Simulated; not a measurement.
# What NaSrH3 (model cell, started as cubic perovskite with Sr in the octahedra) distorts into

Which phase does NaSrH3 (model cell, started as cubic perovskite with Sr in the octahedra) fall into along its unstable mode, and how much energy does it gain?

Main program and level: unnamed code; DFT PBEsol, scalar-relativistic, plane waves, PAW; PAW set soft_1.

Most raw output is cut from this account.

The structure was built from a prototype and need not be the compound's stable phase.

### 1. Set-up

The structure is cubic, space group Pm-3m (No. 221). Conventional cell: a = 4.642 Å, b = 4.642 Å, c = 4.642 Å, α = 90.00°, β = 90.00°, γ = 90.00°. Nearest to Na lie 12 H at 3.28 Å. Nearest to Sr lie 6 H at 2.32 Å. H has 2 Sr at 2.32 Å nearest. Farther neighbours are not listed.

As a file:

```cif
data_structure
_symmetry_space_group_name_H-M 'Pm-3m'
_symmetry_Int_Tables_number 221
_cell_length_a 4.6424
_cell_length_b 4.6424
_cell_length_c 4.6424
_cell_angle_alpha 90.000
_cell_angle_beta 90.000
_cell_angle_gamma 90.000
_cell_volume 100.05
loop_
_atom_site_label
_atom_site_type_symbol
_atom_site_symmetry_multiplicity
_atom_site_Wyckoff_symbol
_atom_site_fract_x
_atom_site_fract_y
_atom_site_fract_z
_atom_site_occupancy
Na1 Na 1 a 0.00000 0.00000 0.00000 1
Sr1 Sr 1 b 0.50000 0.50000 0.50000 1
H1 H 3 c 0.50000 0.50000 0.00000 1
```

### 2. Phonons on a q mesh

The cell comes from relaxations at this level that are not shown. Stability and thermal properties need the whole zone. Linear response on a 4×4×4 q mesh gives force constants as far as a supercell of that size would, and the tensors from the zone-centre run are typed in so that the long-range dipole term is interpolated apart.

The input, input.yaml:

```yaml
crystal:
  lattice:
    - [4.6424375156, 0.0, 0.0]
    - [0.0, 4.6424375156, 0.0]
    - [0.0, 0.0, 4.6424375156]
  atoms:
    - { symbol: Na, position: [0.0, 0.0, 0.0] }
    - { symbol: Sr, position: [0.5, 0.5, 0.5] }
    - { symbol: H, position: [0.5, 0.5, 0.0] }
    - { symbol: H, position: [0.5, 0.0, 0.5] }
    - { symbol: H, position: [0.0, 0.5, 0.5] }
kpoints:
  mp_grid: { grid: [8, 8, 8] }
hamiltonian:
  xc: pbesol
  pseudopotentials: { kind: paw, paw: { folder: soft_1 }, xc_functional: pbe }
scf:
  occupations: { method: fixed }
output:
  eigenvalues: true
phonons:
  method: dfpt
  qmesh: [4, 4, 4]
  temperatures: { t_max: 1000, t_step: 50 }
  qpath:
    path:
      - [[0.0, 0.0, 0.0], [0.0, 0.5, 0.0], [0.5, 0.5, 0.0], [0.0, 0.0, 0.0], [0.5, 0.5, 0.5], [0.0, 0.5, 0.0]]
      - [[0.5, 0.5, 0.5], [0.5, 0.5, 0.0]]
    npoints: 10
  non_analytic_term:
    high_frequency_dielectric_tensor: [[3.5554, 0.0, 0.0], [0.0, 3.5554, 0.0], [0.0, 0.0, 3.5554]]
    born_effective_charges:
      - { species: Na, tensor: [[1.3275, 0.0, 0.0], [0.0, 1.3275, 0.0], [0.0, 0.0, 1.3275]] }
      - { species: Sr, tensor: [[1.6354, 0.0, 0.0], [0.0, 1.6354, 0.0], [0.0, 0.0, 1.6354]] }
      - { species: H, tensor: [[-0.9645, 0.0, 0.0], [0.0, -0.9645, 0.0], [0.0, 0.0, -1.0338]] }
      - { species: H, tensor: [[-0.9645, 0.0, 0.0], [0.0, -1.0338, 0.0], [0.0, 0.0, -0.9645]] }
      - { species: H, tensor: [[-1.0338, 0.0, 0.0], [0.0, -0.9645, 0.0], [0.0, 0.0, -0.9645]] }
    source: "zone-centre run at this cell"
```

Launch:

```console
$ dft run input.yaml --threads 4 --pin off --max-ram 16384MiB --backend cpu --events-out ev --progress --plain --runs-dir out
```

Elapsed: 5.3 min, on 4 threads of Arm Neoverse V2, shared host; peak memory 1.7 GiB; 21 min of CPU time.

This step gave:

| Quantity | Value |
| --- | --- |
| gap on the k-mesh | 1.810 eV |
| volume per atom | 20.01 Å³ |
| sum-rule residual before enforcement | 9.55e-5 eV/Å² |
| lowest frequency on the path | -493.5 cm⁻¹ |
| point group | m-3m |
| highest frequency on the path or at a solved wavevector | 1354 cm⁻¹ |
| highest optical mode at the zone centre (no LO-TO term) | 1233 cm⁻¹ |
| lowest optical zone-centre mode | -346.4 cm⁻¹ |
| lowest mode on the q mesh (acoustic modes at Γ apart) | -493.6 cm⁻¹ |

Frequencies (cm⁻¹) solved at each irreducible wavevector; negative means imaginary. Frequencies by wavevector, by row:

```
q in reciprocal lattice units  star  mode 1  mode 2  mode 3  mode 4  mode 13  mode 14  mode 15
                        0 0 0     1  -346.4  -346.4  -346.4  -277.5     1233     1233     1233
                     0 0 0.25     6  -320.9  -320.9  -276.9  -251.2     1232     1232     1309
                     0 0 -0.5     3  -312.5  -312.5  -208.2  -208.2     1232     1232     1323
                  0 0.25 0.25    12  -401.5  -267.3  -239.1  -234.1     1232     1246     1317
                  0 0.25 -0.5    12  -422.4  -244.2  -232.3  -191.6     1232     1249     1329
                  0 -0.5 -0.5     3  -487.3    -204    -204    -159     1231     1259     1339
               0.25 0.25 0.25     8    -423  -381.7  -381.7    -134     1245     1245     1324
               0.25 0.25 -0.5    12  -440.4  -398.4  -398.3  -140.9     1244     1251     1335
               0.25 -0.5 -0.5     6  -490.4    -423    -423  -132.6     1247     1259     1345
               -0.5 -0.5 -0.5     1  -493.6  -493.6  -493.6  -129.4     1258     1258     1354
```

Interpolated from a 4×4×4 q mesh, with the LO-TO term (at Γ the limit along the path; where Γ stands inside the path, tables give the limit on arrival). The phonon branches at the labelled points (cm⁻¹):

```
    point  branch 1  branch 2  branch 3  branch 4  branch 12  branch 13  branch 14  branch 15
        Γ      -346      -346      -346      -278        455       1233       1233       1296
  halfway      -321      -321      -277      -251        473       1232       1232       1309
        X      -312      -312      -208      -208        491       1232       1232       1323
  halfway      -422      -244      -232      -192        508       1232       1249       1329
        M      -487      -204      -204      -159        526       1231       1259       1339
  halfway      -402      -267      -239      -234        490       1232       1246       1317
        Γ      -346      -346      -346      -278        455       1233       1233       1296
  halfway      -423      -382      -382      -134        494       1245       1245       1324
        R      -494      -494      -494      -129        515       1258       1258       1354
  halfway      -440      -398      -398      -141        508       1244       1251       1335
        X      -312      -312      -208      -208        491       1232       1232       1323
jump to R      -494      -494      -494      -129        515       1258       1258       1354
  halfway      -490      -423      -423      -133        520       1247       1259       1345
        M      -487      -204      -204      -159        526       1231       1259       1339
```

Symmetry leaves 10 wavevectors to solve. The lowest mode among them, the acoustic zeros apart, lies at q = (-0.5, -0.5, -0.5) and is imaginary, 493.6i cm⁻¹, so the energy falls along it.

### 3. The mode frozen in, largest atomic shift 0 Å

The mode followed lies at q = (-0.5, -0.5, -0.5) with frequency 493.5i cm⁻¹ and is 3-fold degenerate, the softest among the wavevectors solved. At small amplitude the distorted cell has space group no. 74 by a symmetry search on the positions. The undistorted cell that holds it gives the zero of energy on the same k mesh.

System of this step: NaSrH3 (model cell, started as cubic perovskite with Sr in the octahedra). The structure is cubic, space group Pm-3m (No. 221). The conventional cell has a = 4.642 Å, b = 4.642 Å, c = 4.642 Å, α = 90.00°, β = 90.00°, γ = 90.00°. Na has 12 H at 3.28 Å nearest. Nearest to Sr lie 6 H at 2.32 Å. H has 2 Sr at 2.32 Å nearest. Farther neighbours are not listed.

The input, input.yaml:

```yaml
crystal:
  lattice:
    - [4.6424375156, 4.6424375156, 0.0]
    - [4.6424375156, 0.0, 4.6424375156]
    - [4.6424375156, 0.0, -4.6424375156]
  atoms:
    - { symbol: Na, position: [0.0, 0.5, 0.5] }
    - { symbol: Na, position: [0.0, 0.0, 0.0] }
    - { symbol: Sr, position: [0.5, 0.25, 0.75] }
    - { symbol: Sr, position: [0.5, 0.75, 0.25] }
    - { symbol: H, position: [0.5, 0.5, 0.5] }
    - { symbol: H, position: [0.5, 0.0, 0.0] }
    - { symbol: H, position: [0.0, 1.0, 0.5] }
    - { symbol: H, position: [0.0, 0.5, 0.0] }
    - { symbol: H, position: [0.5, 0.0, 0.5] }
    - { symbol: H, position: [0.5, 0.5, 0.0] }
kpoints:
  mp_grid: { grid: [6, 6, 6] }
hamiltonian:
  xc: pbesol
  pseudopotentials: { kind: paw, paw: { folder: soft_1 }, xc_functional: pbe }
scf:
  occupations: { method: gaussian, width: 0.02 }
output:
  forces: true
  stress: true
  eigenvalues: true
```

Wall time 1.3 s (4 threads); peak memory 0.5 GiB.

Numbers from this step:

| Property | Result |
| --- | --- |
| pressure | -0.006213 GPa |
| energy from the undistorted cell | 0 meV/atom |

At this level the gap is 1.81 eV on the k-mesh of the self-consistent run, which can miss the band edges.

### 4. The mode frozen in, largest atomic shift 0.6 Å

The atoms are moved along the unstable eigenvector, the largest shift by 0.6 Å, with the cell fixed.

input.yaml, the sections that differ from step 3:

```yaml
crystal:
  lattice:
    - [4.6424375156, 4.6424375156, 0.0]
    - [4.6424375156, 0.0, 4.6424375156]
    - [4.6424375156, 0.0, -4.6424375156]
  atoms:
    - { symbol: Na, position: [0.0, 0.5, 0.5] }
    - { symbol: Na, position: [0.0, 0.0, 0.0] }
    - { symbol: Sr, position: [0.5, 0.25, 0.75] }
    - { symbol: Sr, position: [0.5, 0.75, 0.25] }
    - { symbol: H, position: [0.591388213, 0.408611787, 0.408611787] }
    - { symbol: H, position: [0.408611787, 0.091388213, 0.091388213] }
    - { symbol: H, position: [0.0, 0.9543058935, 0.5456941065] }
    - { symbol: H, position: [0.0, 0.5456941065, -0.0456941065] }
    - { symbol: H, position: [0.5, -0.0456941065, 0.5456941065] }
    - { symbol: H, position: [0.5, 0.5456941065, -0.0456941065] }
# kpoints, hamiltonian, scf, output: as in step 3
```

The job ended after 3.2 s (4 threads; peak memory 0.6 GiB).

Numbers from this step:

| Quantity | Value |
| --- | --- |
| pressure | -0.9907 GPa |
| gap on the k-mesh | 1.826 eV |
| energy from the undistorted cell | -51.60 meV/atom |

The energy, extrapolated to zero smearing, is -51.60 meV/atom against the undistorted cell.

The run ends at a pressure of -0.99 GPa, with forces up to 0.33 eV/Å.

### 5. Energy along the mode, all amplitudes (two of the runs are shown above)

An imaginary frequency means negative curvature, so the energy should fall and then rise again as anharmonic terms take over.

Numbers from this step:

| Item | Value |
| --- | --- |
| depth at the lowest point sampled | 51.60 meV/atom |
| largest atomic shift at that point | 0.6 Å |

Energy from the parent against largest atomic shift:

```
largest atomic shift (Å)  energy from the parent (meV/atom)
                   0.000                                  0
                   0.040                             -0.289
                   0.080                              -1.15
                   0.140                              -3.50
                   0.220                              -8.47
                   0.320                              -17.3
                   0.450                              -32.1
                   0.600                              -51.6
```

Displacement at unit largest shift by atom:

```
atom   x (Å)   y (Å)   z (Å)   size
 Na1   0.000   0.000   0.000  0.000
 Na2   0.000   0.000   0.000  0.000
 Sr3   0.000   0.000   0.000  0.000
 Sr4   0.000   0.000   0.000  0.000
  H5  -0.707   0.707   0.000  1.000
  H6   0.707  -0.707   0.000  1.000
  H7   0.000   0.000  -0.707  0.707
  H8   0.000   0.000   0.707  0.707
  H9   0.000   0.000  -0.707  0.707
 H10   0.000   0.000   0.707  0.707
```

The lowest of the steps tried is the last one, at 0.6 Å, 51.6 meV/atom below the parent; the bottom of the well need not coincide with a step.

### 6. Relaxing from the distorted cell

Starting from the lowest point found, all atoms and the cell are let go, so that strain and other modes of the same symmetry can join in.

Changes to input.yaml since step 4:

```diff
@@ -22,3 +22,3 @@
 scf:
-  occupations: { method: gaussian, width: 0.02 }
+  occupations: { method: fixed }
 output:
@@ -27 +27,6 @@
   eigenvalues: true
+relax:
+  adjacent_minimum: "off"
+  f_tol: 0.002
+  max_steps: 120
+  cell: { stress_tol: 0.03 }
```

The job ended after 34 s (4 threads; peak memory 0.64 GiB).

Relaxation path:

```
step  energy less that of the first step (eV)  largest force component (eV/Å)  pressure (GPa)  volume (Å³)
   1                                   0.0000                          0.2329           -0.99       200.11
   2                                  -0.3187                          0.2205           -0.94       193.64
   3                                  -0.6090                          0.1584           -0.56       185.07
   4                                  -0.7525                          0.0540           -0.05       177.41
   5                                  -0.7557                          0.0462            0.11       176.32
   6                                  -0.7581                          0.0316            0.01       176.57
   7                                  -0.7596                          0.0034            0.01       176.83
   8                                  -0.7596                          0.0006            0.00       176.94
  9*                                  -0.7556                          0.0006           -0.02       176.94
  10                                  -0.7557                          0.0002            0.00       176.76
 11*                                  -0.7556                          0.0002            0.00       176.76
```

Relaxation steps marked * repeat the geometry before them on a plane-wave basis chosen anew for their cell, so energy and pressure can jump there.

Forces are held to the 8 operations that the run works with; a distortion that breaks them can't arise in this run.

```
conventional cell, symmetrised  before  after   change
                         a (Å)   6.565  6.398   -2.6 %
                         b (Å)   9.285  9.085   -2.2 %
                         c (Å)   6.565  6.082   -7.4 %
              volume (Å³/atom)   20.01  17.68  -11.7 %
```

The atoms that moved most (Å, as changes of fractional coordinates times the final cell):

```
atom      dx      dy      dz  length
  H5  -0.376   0.376   0.000   0.532
  H6   0.376  -0.376   0.000   0.532
  H7   0.000   0.000  -0.455   0.455
 H10   0.000   0.000   0.455   0.455
  H8   0.000   0.000   0.455   0.455
  H9   0.000   0.000  -0.455   0.455
 Na1   0.218  -0.218   0.000   0.308
 Na2  -0.218   0.218   0.000   0.308
```

This step gave:

| Quantity | Value |
| --- | --- |
| pressure | 9.82e-4 GPa |
| gap on the k-mesh | 1.754 eV |
| volume per atom | 17.68 Å³ |

The distorted start has space group Imma; the relaxation ends in Imma.

### 7. The new phase in its own primitive cell

The relaxed structure is symmetrised, reduced to its primitive cell and relaxed tightly, as its phonons need.

input.yaml, the sections that differ from step 6:

```yaml
crystal:
  lattice:
    - [-3.1989487522, 4.5424911678, 3.041008043]
    - [3.1989487522, -4.5424911678, 3.041008043]
    - [3.1989487522, 4.5424911678, -3.041008043]
  atoms:
    - { symbol: Na, position: [0.300685058, 0.050685058, 0.25] }
    - { symbol: Na, position: [0.699314942, 0.949314942, 0.75] }
    - { symbol: Sr, position: [0.5, 0.5, 0.0] }
    - { symbol: Sr, position: [0.0, 0.5, 0.5] }
    - { symbol: H, position: [0.0712023354, 0.3212023354, 0.75] }
    - { symbol: H, position: [0.9287976646, 0.6787976646, 0.25] }
    - { symbol: H, position: [0.345830905, 0.0, 0.845830905] }
    - { symbol: H, position: [0.654169095, 0.0, 0.154169095] }
    - { symbol: H, position: [0.345830905, 0.5, 0.345830905] }
    - { symbol: H, position: [0.654169095, 0.5, 0.654169095] }
relax:
  adjacent_minimum: "off"
  f_tol: 0.001
  max_steps: 60
  cell: { stress_tol: 0.01 }
# kpoints, hamiltonian, scf, output: as in step 6
```

It took 6.6 s on 4 threads; peak memory 0.6 GiB.

Little changed from the start: no atom moved by 0.005 Å and no cell edge by 0.1 %.

This step gave:

* pressure: 9.81e-4 GPa
* direct gap on mesh: 2.492 eV

The largest force component left is 0.30 meV/Å and the pressure is 0.001 GPa, within the tolerances set. The cell now holds 17.68 Å³/atom.

(Continued in part 2 of 2.)

[Logs are printed without paths, hosts, clocks, repeated set-up lines and the standing remarks that a program may print on its own settings, such as how far it seeks lower states.]

[Hosts, paths, dates, database ids (printed as entryN), source tags and the programs' standing remarks are cut or masked in the printed files.]
